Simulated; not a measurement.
# Screening length and gate capacitance of an AA-stacked 1T-TiO₂ bilayer from the monolayer polarisability

## Problem

Two sheets of 1T-TiO₂ in AA stacking lie between two flat gates, with a vacuum gap on either side. A designer of thin gate dielectrics would like to predict the capacitance of such a stack from data on one free sheet, without a new calculation for every stack. The 1T sheet is treated as a hypothetical form of TiO₂: its cell was built from a structure type and relaxed. The high permittivities known from rutile or from deposited films are not claimed for it.

The gates are ideal charge planes. The stack has a computed gap, so at small fields it polarises but carries no free charge. The atoms are held in place, and only the electrons respond.

| quantity | symbol | value | unit | origin |
| --- | --- | --- | --- | --- |
| dipole of a cell per unit field along the normal, free 1T-TiO₂ monolayer, atoms held, small fields | $\alpha_a$ | 0.1279 | e Å²/V | computed [1] |
| area of its cell | $A_a$ | 7.678 | Å² | computed [1] |
| distance between the outermost atomic planes of the stack | $t$ | 6.401 | Å | computed [2] |
| area of the stack's cell | $A_s$ | 7.459 | Å² | computed [2] |
| distance between the mid-planes of neighbouring sheets | $d_{12}$ | 4.498 | Å | computed [3] |
| gap of the stack along its band path | $E_g$ | 2.703 | eV | computed [3] |
| distance from the outermost atoms to each gate's charge plane | $g$ | 6 | Å | chosen condition |
| relative permittivity of SiO₂ in the definition of the equivalent oxide thickness | $\varepsilon_{ox}$ | 3.9 | – | convention |

[1] Computed: unnamed code, plane-wave DFT, PBE-D3(BJ), built-in PAW; response to a field along the normal, atoms held.

[2] Computed: unnamed code, plane-wave DFT, LDA, built-in PAW; response to a field along the normal, atoms held.

[3] Computed: unnamed code, plane-wave DFT, LDA, built-in PAW.

Constants: $\varepsilon_0$ = 8.8542×10⁻¹² F/m; $e$ = 1.6022×10⁻¹⁹ C.

1. Derive the voltage between the gates at a given charge density, and show that each sheet enters through a single length.
2. Find this length for the monolayer and for the stack. How much does it matter that the free sheet and the stack have different cell areas?
3. Find the capacitance per area and the equivalent oxide thickness. How much of the latter is due to the stack itself?
4. Compare with a calculation of the whole stack. How far does the comparison support adding up monolayers?

## Solution

### From Gauss's law to a screening length

Let $z$ run from the positive gate to the negative one, and average all fields over the plane. There is no free charge between the gates, so $dD/dz=0$ and $D=\sigma$ everywhere. With $D=\varepsilon_0F+P$ and $F_0=\sigma/\varepsilon_0$,

$$F(z)=F_0-\frac{P(z)}{\varepsilon_0},\qquad V=\int_0^d F\,dz=F_0d-\frac{1}{\varepsilon_0}\int_0^d P\,dz .$$

The induced charge density is $\rho=-dP/dz$, and $P$ vanishes outside a sheet. Integration by parts over one sheet then gives

$$\int z\rho\,dz=-\int z\frac{dP}{dz}\,dz=\int P\,dz=\frac{p}{A},$$

where $p$ is the induced dipole of a cell of area $A$. Each sheet therefore lowers the voltage by $p/(\varepsilon_0A)$. For small fields the response is linear, $p=\alpha F_0$, and the drop is $F_0\ell$ with

$$\ell=\frac{\alpha}{\varepsilon_0A}.$$

Where $P=0$ the averaged field is $F_0$, whatever the other sheets do. If each sheet also responds as it would alone, the lengths add:

$$V=F_0\Big(d-\sum_i\ell_i\Big),\qquad \frac{C}{A}=\frac{\sigma}{V}=\frac{\varepsilon_0}{d-\sum_i\ell_i}.$$

These are capacitors in series.

The plane average hides the atomic-scale variation of the field. By Laplace's equation, a variation with lateral wavenumber $G$ falls off as $e^{-Gz}$. In this lattice $1/G$ is at most about 0.4 Å, while the facing oxygen planes are $2d_{12}-t\approx2.6$ Å apart. The polarised regions of the two layers do overlap, however: in the full calculation the averaged field midway between them is less than half of $F_0$. Additivity is therefore an approximation to be tested, not a consequence of Gauss's law alone.

For a uniform slab of thickness $h$ and permittivity $\varepsilon$, $P=D(1-1/\varepsilon)$, so

$$\ell=h\left(1-\frac1\varepsilon\right).$$

This is zero for vacuum and $h$ for a metal.

### Screening length of the monolayer and the stack

The vacuum permittivity in units suited to the data is

$$\tilde\varepsilon_0=\frac{8.8542\times10^{-12}\ \mathrm{F/m}}{1.6022\times10^{-19}\ \mathrm{C}/e}\times10^{-10}\ \mathrm{m/Å}=0.005526\ e/(\mathrm{V\,Å}).$$

For the monolayer,

$$\ell_a=\frac{\alpha_a}{\tilde\varepsilon_0A_a}=\frac{0.1279\ e\,\mathrm{Å^2/V}}{0.005526\ e/(\mathrm{V\,Å})\times7.678\ \mathrm{Å^2}}=3.014\ \mathrm{Å}.$$

In the stack, the outer atomic planes of one sheet are only $t-d_{12}=1.903$ Å apart. Taken as $h$, this would require a negative permittivity, because the electrons that respond reach beyond the nuclei. The length $\ell$ needs no such choice of thickness.

For two sheets,

$$\ell=2\times3.014\ \mathrm{Å}=6.028\ \mathrm{Å}.$$

This keeps $\ell_a$ unchanged in the smaller cell of the stack. One may equally keep the dipole per cell and spread it over the stack's area:

$$\ell'=\frac{2\alpha_a}{\tilde\varepsilon_0A_s}=\frac{2\times0.1279}{0.005526\times7.459}\ \mathrm{Å}=6.206\ \mathrm{Å}.$$

The two rules differ by about 3 %, and nothing in the derivation prefers one of them. The capacitance below uses $\ell$.

### Capacitance and equivalent oxide thickness

The gates are separated by

$$d=t+2g=(6.401+2\times6)\ \mathrm{Å}=18.40\ \mathrm{Å},$$

and the vacuum gap of equal capacitance is

$$d_v=d-\ell=(18.40-6.028)\ \mathrm{Å}=12.37\ \mathrm{Å}.$$

With 1 F/m² = 100 µF/cm²,

$$\frac CA=\frac{8.8542\times10^{-12}\ \mathrm{F/m}}{12.37\times10^{-10}\ \mathrm{m}}\times100\ \frac{\mathrm{µF/cm^2}}{\mathrm{F/m^2}}=0.7158\ \mathrm{µF/cm^2}.$$

An SiO₂ film of the same capacitance satisfies $\varepsilon_{ox}\varepsilon_0/\mathrm{EOT}=\varepsilon_0/d_v$, hence

$$\mathrm{EOT}=\varepsilon_{ox}d_v=3.9\times12.37\ \mathrm{Å}=48.2\ \mathrm{Å}=4.82\ \mathrm{nm}.$$

The effective permittivity of the whole space is

$$\varepsilon_{eff}=\frac{d}{d_v}=\frac{18.40}{12.37}=1.49,$$

which describes the vacuum gaps together with the stack, not TiO₂.

The gaps supply 12 Å of $d_v$. The stack, counted between its outermost atomic planes, adds only about 0.37 Å, or roughly 0.14 nm of the equivalent oxide thickness. The capacitance found here is thus mainly a consequence of the chosen gate distance.

### Comparison with the whole stack

| quantity | model | reference value | unit | model less reference |
| --- | --- | --- | --- | --- |
| screening length; reference: the whole stack in a field, dipole per area over ε₀ times the field | 6.028 | 5.992 (a) | Å | +0.036 (+0.6 %) |
| screening length with the stack's cell area | 6.206 | 5.992 (a) | Å | +0.21 (+3.6 %) |
| capacitance per area; reference: the same gates with the stack's own screening length | 0.7158 | 0.7136 (a) | µF/cm² | +0.0022 (+0.3 %) |

(a) Full calculation, as in [2].

The reference for the screening length is an LDA calculation of the free bilayer in a uniform field, with atoms held and no metal present. The sum of monolayer lengths lies 0.6 % above it, and the rule with the stack's cell area lies 3.6 % above.

The smaller miss is not a measure of the coupling between the layers, since it is well below the difference between the two rules. That difference comes from the cell areas. Both layers are the same material, so stacking imposes no foreign lattice. The likely main cause is that the monolayer was relaxed with PBE-D3(BJ) and the stack with LDA, which usually gives smaller cells. The comparison therefore supports additivity to a few per cent. An LDA monolayer held in the stack's cell would remove this ambiguity.

The capacitance is no second test, because its reference uses the same formula, $t$ and $g$. Differentiation gives

$$\frac{\delta C}{C}=\frac{\ell}{d-\ell}\,\frac{\delta\ell}{\ell},$$

and the prefactor is about one half here, so the error in $\ell$ is halved. It would be amplified only for gates closer than $2\ell$. Real metal gates that close could also exchange charge with the stack, which this model leaves out.

### The next calculation

The next step is to let the atoms relax in the field. In a stable sheet the ions move so as to increase the dipole, so $\ell$ and the capacitance rise and the equivalent oxide thickness falls. With its polar Ti–O bonds, 1T-TiO₂ may gain appreciably. There is a rough ceiling: if each sheet is given the layer spacing $d_{12}$ as its thickness, the slab formula keeps $\ell_a$ below $d_{12}$ even for a very large permittivity, about half as much again as the electronic value.

Measured cost of this study's runs, whether or not they are used above (TiO2, k-mesh 18×18×1, cutoff 420 eV), on shared hosts:

| run | level | atoms | hardware | runs | wall time |
| --- | --- | --- | --- | --- | --- |
| SCF, bands and DOS | LDA | 6 | 2 threads of Arm Neoverse V1 | 2 | 48 to 54 s each |
| SCF and bands | LDA | 6 | 2 threads of Arm Neoverse V1 | 4 | 30 to 32 s each |
| SCF, bands and DOS | PBE-D3(BJ) | 3 | 2 threads of Arm Neoverse V2 | 1 | 8.5 s |
| SCF and bands | PBE-D3(BJ) | 3 | 2 threads of Arm Neoverse V2 | 2 | 10 s each |
